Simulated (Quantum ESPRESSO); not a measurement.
# Simulated XPS, UPS and emission spectra of NbP, part 2 of 17

What would valence photoemission of NbP look like, and what sets its shape?

Quantum ESPRESSO 7.5; DFT, PBE, plane waves, ultrasoft GBRV pseudopotentials, scalar-relativistic (the session's first sound run).

So far. Step 2 (The base run: self-consistent run): The run ends at a pressure of -1.37 GPa, with forces up to 0.012 eV/Å.

## 3. The base run: levels for the DOS

The levels for the density of states are solved on the fixed potential, without another SCF cycle.

File nscf.in:

```
&control
  calculation = 'nscf'
  prefix = 'pes'
  outdir = './tmp'
  pseudo_dir = './pp'
  verbosity = 'high'
/
&system
  ibrav = 0
  nat = 4
  ntyp = 2
  ecutwfc = 40.0
  ecutrho = 200.0
  occupations = 'smearing'
  nbnd = 30
  smearing = 'fd'
  degauss = 0.00147
/
&electrons
  conv_thr = 2.4e-08
  mixing_beta = 0.5
  electron_maxstep = 120
  diago_full_acc = .true.
/
ATOMIC_SPECIES
Nb 92.9064 nb_pbe_v1.uspp.F.UPF
P 30.9738 p_pbe_v1.5.uspp.F.UPF
CELL_PARAMETERS angstrom
 -1.674923254 1.674923254 5.740108176
 1.674923254 -1.674923254 5.740108176
 1.674923254 1.674923254 -5.740108176
ATOMIC_POSITIONS crystal
Nb 0.249880800 0.749880800 0.500000000
Nb 0.499880800 0.499880800 0.000000000
P 0.832747770 0.332747770 0.500000000
P 0.082747770 0.082747770 0.000000000
K_POINTS automatic
16 16 16 0 0 0
```

Launch:

```bash
> OMP_NUM_THREADS=1 mpirun -n 4 pw.x -nk 4 -in nscf.in > nscf.out
```

What it wrote:

```text
[banner, memory and clock lines left out]
Program PWSCF v.7.5 starts

          URL

     Atomic positions and unit cell read from directory:
     ./tmp/pes.save/

     Message from routine setup:
     using ibrav=0 with symmetry is DISCOURAGED, use correct ibrav instead

     G-vector sticks info

     bravais-lattice index     =            0
     lattice parameter (alat)  =      11.7345  a.u.
     unit-cell volume          =     434.6768 (a.u.)^3
     number of atoms/cell      =            4
     number of atomic types    =            2
     number of electrons       =        36.00
     number of Kohn-Sham states=           30
     kinetic-energy cutoff     =      40.0000  Ry
     charge density cutoff     =     200.0000  Ry
     Exchange-correlation=  SLA  PW   PBX  PBC
                           (   1   4   3   4   0   0   0)

     celldm(1)=  11.734511  celldm(2)=   0.000000  celldm(3)=   0.000000
     celldm(4)=   0.000000  celldm(5)=   0.000000  celldm(6)=   0.000000

     crystal axes: (cart. coord. in units of alat)
               a(1) = (  -0.269730   0.269730   0.924387 )
               a(2) = (   0.269730  -0.269730   0.924387 )
               a(3) = (   0.269730   0.269730  -0.924387 )

     reciprocal axes: (cart. coord. in units 2 pi/alat)
               b(1) = ( -0.000000  1.853708  0.540899 )
               b(2) = (  1.853708 -0.000000  0.540899 )
               b(3) = (  1.853708  1.853708  0.000000 )

     PseudoPot. # 1 for Nb read from file:
     ./pp/nb_pbe_v1.uspp.F.UPF
     Pseudo is Ultrasoft + core correction, Zval = 13.0
     Generated by new atomic code, or converted to UPF format
     Using radial grid of  887 points,  6 beta functions with:
                l(1) =   0
                l(2) =   0
                l(3) =   1
                l(4) =   1
                l(5) =   2
                l(6) =   2
     Q(r) pseudized with  6 coefficients,  rinner =    1.000   1.000   1.000
                                                       1.000   1.000

     PseudoPot. # 2 for P  read from file:
     ./pp/p_pbe_v1.5.uspp.F.UPF
     Pseudo is Ultrasoft + core correction, Zval =  5.0
     Generated by new atomic code, or converted to UPF format
     Using radial grid of  903 points,  6 beta functions with:
                l(1) =   0
                l(2) =   0
                l(3) =   1
                l(4) =   1
                l(5) =   2
                l(6) =   2
     Q(r) pseudized with  8 coefficients,  rinner =    1.300   1.300   1.300
                                                       1.300   1.300

     atomic species   valence    mass     pseudopotential
     Nb               13.00    92.90640     Nb( 1.00)
     P                 5.00    30.97380     P ( 1.00)

      8 Sym. Ops. (no inversion) found ( 4 have fractional translation)

                                    s                        frac. trans.

      isym =  1     identity

 cryst.   s( 1) = (     1          0          0      )
                  (     0          1          0      )
                  (     0          0          1      )

 cart.    s( 1) = (  1.0000000 -0.0000000  0.0000000 )
                  ( -0.0000000  1.0000000 -0.0000000 )
                  ( -0.0000000  0.0000000  1.0000000 )

      isym =  2     180 deg rotation - cart. axis [0,0,1]

 cryst.   s( 2) = (     0          1          0      )
                  (     1          0          0      )
                  (    -1         -1         -1      )

 cart.    s( 2) = ( -1.0000000  0.0000000  0.0000000 )
                  (  0.0000000 -1.0000000 -0.0000000 )
                  ( -0.0000000 -0.0000000  1.0000000 )

      isym =  3      90 deg rotation - cart. axis [0,0,-1]

 cryst.   s( 3) = (     1          1          1      )    f =(  0.2500000 )
                  (     0          0         -1      )       ( -0.2500000 )
                  (    -1          0          0      )       (  0.5000000 )

 cart.    s( 3) = (  0.0000000  1.0000000  0.0000000 )    f =( -0.0000000 )
                  ( -1.0000000 -0.0000000 -0.0000000 )       (  0.2697297 )
                  ( -0.0000000  0.0000000  1.0000000 )       ( -0.4621936 )

      isym =  4      90 deg rotation - cart. axis [0,0,1]

 cryst.   s( 4) = (     0          0         -1      )    f =(  0.2500000 )
                  (     1          1          1      )       ( -0.2500000 )
                  (     0         -1          0      )       (  0.5000000 )

 cart.    s( 4) = ( -0.0000000 -1.0000000  0.0000000 )    f =( -0.0000000 )
                  (  1.0000000 -0.0000000 -0.0000000 )       (  0.2697297 )
                  (  0.0000000 -0.0000000  1.0000000 )       ( -0.4621936 )

      isym =  5     inv. 180 deg rotation - cart. axis [0,1,0]

 cryst.   s( 5) = (     0          0         -1      )
                  (     1          1          1      )
                  (    -1          0          0      )

 cart.    s( 5) = (  1.0000000  0.0000000  0.0000000 )
                  ( -0.0000000 -1.0000000 -0.0000000 )
                  (  0.0000000 -0.0000000  1.0000000 )

      isym =  6     inv. 180 deg rotation - cart. axis [1,0,0]

 cryst.   s( 6) = (     1          1          1      )
                  (     0          0         -1      )
                  (     0         -1          0      )

 cart.    s( 6) = ( -1.0000000 -0.0000000  0.0000000 )
                  ( -0.0000000  1.0000000 -0.0000000 )
                  ( -0.0000000  0.0000000  1.0000000 )

      isym =  7     inv. 180 deg rotation - cart. axis [1,1,0]

 cryst.   s( 7) = (     1          0          0      )    f =(  0.2500000 )
                  (     0          1          0      )       ( -0.2500000 )
                  (    -1         -1         -1      )       (  0.5000000 )

 cart.    s( 7) = (  0.0000000 -1.0000000  0.0000000 )    f =( -0.0000000 )
                  ( -1.0000000  0.0000000 -0.0000000 )       (  0.2697297 )
                  ( -0.0000000 -0.0000000  1.0000000 )       ( -0.4621936 )

      isym =  8     inv. 180 deg rotation - cart. axis [1,-1,0]

 cryst.   s( 8) = (     0          1          0      )    f =(  0.2500000 )
                  (     1          0          0      )       ( -0.2500000 )
                  (     0          0          1      )       (  0.5000000 )

 cart.    s( 8) = ( -0.0000000  1.0000000  0.0000000 )    f =( -0.0000000 )
                  (  1.0000000 -0.0000000 -0.0000000 )       (  0.2697297 )
                  (  0.0000000 -0.0000000  1.0000000 )       ( -0.4621936 )

   Cartesian axes

     site n.     atom                  positions (alat units)
         1        Nb     tau(   1) = (   0.2697297   0.0000000   0.4619732  )
         2        Nb     tau(   2) = (  -0.0000000   0.0000000   0.9241669  )
[...]
1.0000   1.0000   1.0000   1.0000   1.0000   1.0000   1.0000   1.0000
     1.0000   1.0000   0.0000   0.0000   0.0000   0.0000   0.0000   0.0000
     0.0000   0.0000   0.0000   0.0000   0.0000   0.0000

          k = 0.2317 0.2317 0.0000 (  1861 PWs)   bands (ev):

   -40.0176 -39.9837 -16.2688 -16.1341 -16.1233 -15.9911 -15.9814 -15.9066
     2.6260   4.7330   9.0204  11.3281  12.1768  12.3905  12.4344  13.1172
    13.8360  13.9445  15.2973  15.6900  17.4139  17.7168  18.6390  18.7983
    18.9065  19.8233  21.9591  22.9272  22.9917  24.2820

     occupation numbers
     1.0000   1.0000   1.0000   1.0000   1.0000   1.0000   1.0000   1.0000
[...]
0.0000   0.0000   0.0000   0.0000   0.0000   0.0000

          k = 0.3476 0.3476 0.0000 (  1865 PWs)   bands (ev):

[...]
19.1258  20.3500  22.7063  23.0718  23.6839  24.3576

     occupation numbers
[...]
0.0000   0.0000   0.0000   0.0000   0.0000   0.0000

          k = 0.4634 0.4634 0.0000 (  1851 PWs)   bands (ev):

[...]
19.4609  20.7190  22.5049  22.9284  24.1303  24.4474

     occupation numbers
[...]
0.0000   0.0000   0.0000   0.0000   0.0000   0.0000

          k = 0.5793 0.5793 0.0000 (  1847 PWs)   bands (ev):

[...]
19.8546  20.9523  21.6891  22.0849  23.6410  24.7978

     occupation numbers
[...]
0.0000   0.0000   0.0000   0.0000   0.0000   0.0000

          k = 0.6951 0.6951 0.0000 (  1843 PWs)   bands (ev):

[...]
20.3151  20.6599  21.1501  21.7425  22.7774  24.3538

     occupation numbers
[...]
0.0000   0.0000   0.0000   0.0000   0.0000   0.0000

          k = 0.8110 0.8110 0.0000 (  1851 PWs)   bands (ev):

[...]
20.1286  21.1926  21.2229  21.6657  22.3258  23.4882

     occupation numbers
[...]
0.0000   0.0000   0.0000   0.0000   0.0000   0.0000

          k =-0.9269-0.9269 0.0000 (  1842 PWs)   bands (ev):

[...]
occupation numbers
[...]
k = 0.1159-0.0000 0.0338 (  1859 PWs)   bands (ev):

[...]
occupation numbers
[...]
k = 0.2317 0.1159 0.0338 (  1854 PWs)   bands (ev):

[...]
occupation numbers
[...]
k = 0.3476 0.2317 0.0338 (  1858 PWs)   bands (ev):

[...]
occupation numbers
[...]
k = 0.4634 0.3476 0.0338 (  1855 PWs)   bands (ev):

[...]
occupation numbers
[...]
k = 0.5793 0.4634 0.0338 (  1860 PWs)   bands (ev):

[...]
occupation numbers
[...]
k = 0.6951 0.5793 0.0338 (  1846 PWs)   bands (ev):

[...]
occupation numbers
[...]
k = 0.8110 0.6951 0.0338 (  1843 PWs)   bands (ev):

[...]
occupation numbers
[...]
k = 0.9269 0.8110 0.0338 (  1848 PWs)   bands (ev):

[...]
k = 0.2317-0.0000 0.0676 (  1856 PWs)   bands (ev):

[...]
k = 0.3476 0.1159 0.0676 (  1858 PWs)   bands (ev):

[...]
k = 0.1159-0.1159 0.0676 (  1858 PWs)   bands (ev):

[...]
k = 0.3476-0.0000 0.1014 (  1855 PWs)   bands (ev):

[...]
k = 0.1159-0.2317 0.1014 (  1859 PWs)   bands (ev):

[...]
k = 0.4634-0.0000 0.1352 (  1863 PWs)   bands (ev):

[...]
k = 1.1586 0.6951 0.1352 (  1841 PWs)   bands (ev):

[...]
k = 0.1159-0.3476 0.1352 (  1858 PWs)   bands (ev):

[...]
[... cut ...]
0000   1.0000
[...]
k = 0.8110 0.4634 0.2366 (  1856 PWs)   bands (ev):

[...]
k = 0.9269 0.5793 0.2366 (  1850 PWs)   bands (ev):

[...]
k = 1.0427 0.6951 0.2366 (  1841 PWs)   bands (ev):

[...]
k = 0.0000-0.3476 0.2366 (  1864 PWs)   bands (ev):

[...]
k = 0.1159-0.2317 0.2366 (  1863 PWs)   bands (ev):

[...]
k = 0.9269 0.4634 0.2704 (  1854 PWs)   bands (ev):

[...]
k = 1.0427 0.5793 0.2704 (  1851 PWs)   bands (ev):

[...]
k = 1.1586 0.6951 0.2704 (  1848 PWs)   bands (ev):

[...]
k = 0.0000-0.4634 0.2704 (  1861 PWs)   bands (ev):

[...]
k = 0.1159-0.3476 0.2704 (  1866 PWs)   bands (ev):

[...]
k = 0.2317-0.2317 0.2704 (  1858 PWs)   bands (ev):

[...]
k = 1.1586 0.5793 0.3043 (  1854 PWs)   bands (ev):

[...]
k = 0.0000-0.5793 0.3043 (  1853 PWs)   bands (ev):

[...]
k = 0.1159-0.4634 0.3043 (  1860 PWs)   bands (ev):

[...]
k = 0.2317-0.3476 0.3043 (  1859 PWs)   bands (ev):

[...]
k =-0.5793 0.5793-0.2028 (  1854 PWs)   bands (ev):

[...]
k =-1.8537-0.6951-0.2028 (  1862 PWs)   bands (ev):

[...]
k =-1.7379-0.5793-0.2028 (  1865 PWs)   bands (ev):

[...]
k =-1.6220-0.4634-0.2028 (  1863 PWs)   bands (ev):

[...]
k =-1.5061-0.3476-0.2028 (  1855 PWs)   bands (ev):

[...]
k = 0.0000 1.0427-0.1690 (  1861 PWs)   bands (ev):

[...]
k =-1.7379-0.6951-0.1690 (  1857 PWs)   bands (ev):

[...]
k =-1.6220-0.5793-0.1690 (  1856 PWs)   bands (ev):

[...]
occupation numbers
[...]
k =-1.5061-0.4634-0.1690 (  1858 PWs)   bands (ev):

[...]
occupation numbers
[...]
k = 0.0000 0.9269-0.1352 (  1865 PWs)   bands (ev):

[...]
occupation numbers
[...]
k = 0.1159 1.0427-0.1352 (  1861 PWs)   bands (ev):

[...]
occupation numbers
[...]
k =-1.6220-0.6951-0.1352 (  1853 PWs)   bands (ev):

[...]
19.7054  20.2348  21.7241  23.3590  23.9699  24.7835

     occupation numbers
[...]
0.0000   0.0000   0.0000   0.0000   0.0000   0.0000

          k =-1.5061-0.5793-0.1352 (  1857 PWs)   bands (ev):

[...]
19.7748  20.0604  21.8369  23.0477  24.0428  24.7125

     occupation numbers
[...]
0.0000   0.0000   0.0000   0.0000   0.0000   0.0000

          k =-1.3903-0.4634-0.1352 (  1855 PWs)   bands (ev):

[...]
19.9117  20.0310  22.0120  22.2807  24.1407  24.5044

     occupation numbers
[...]
0.0000   0.0000   0.0000   0.0000   0.0000   0.0000

          k = 0.0000 0.8110-0.1014 (  1862 PWs)   bands (ev):

   -39.9997 -39.9787 -16.3726 -16.2132 -16.1393 -16.0714 -15.9511 -15.9235
     4.1737   4.7313   8.8538   9.6299  11.3236  11.7424  12.6934  13.1697
    13.4884  14.6291  15.0451  16.2023  17.2990  17.4747  18.0706  19.0387
    19.3081  21.5501  21.6169  22.1869  23.6370  25.1346

     occupation numbers
     1.0000   1.0000   1.0000   1.0000   1.0000   1.0000   1.0000   1.0000
     1.0000   1.0000   1.0000   1.0000   1.0000   1.0000   1.0000   1.0000
     1.0000   1.0000   0.0034   0.0000   0.0000   0.0000   0.0000   0.0000
     0.0000   0.0000   0.0000   0.0000   0.0000   0.0000

          k = 0.1159 0.9269-0.1014 (  1862 PWs)   bands (ev):

   -39.9967 -39.9791 -16.3814 -16.2165 -16.1252 -16.0804 -15.9663 -15.9292
     4.4250   4.6178   8.7423   9.5931  11.2945  11.8263  12.5857  12.9188
    13.5233  14.5100  15.3616  16.3
```

Elapsed: 4.6 min, on 4 MPI ranks of Arm Neoverse V2, shared host; 18 min of CPU time.

[end of part 2 of 17]

[Logs are printed without paths, hosts, clocks, repeated set-up lines and the standing remarks that a program may print on its own settings, such as how far it seeks lower states.]

[Hosts, paths, dates, database ids (printed as entryN), source tags and the programs' standing remarks are cut or masked in the printed files.]

[Maps of the electrostatic potential energy from the unnamed code leave out the sawtooth potential of an applied field or a dipole correction, so their vacuum need not be flat; work functions include it.]

[Peak lists hold at most the 14 tallest peaks of each spectrum; further lines can be left out.]
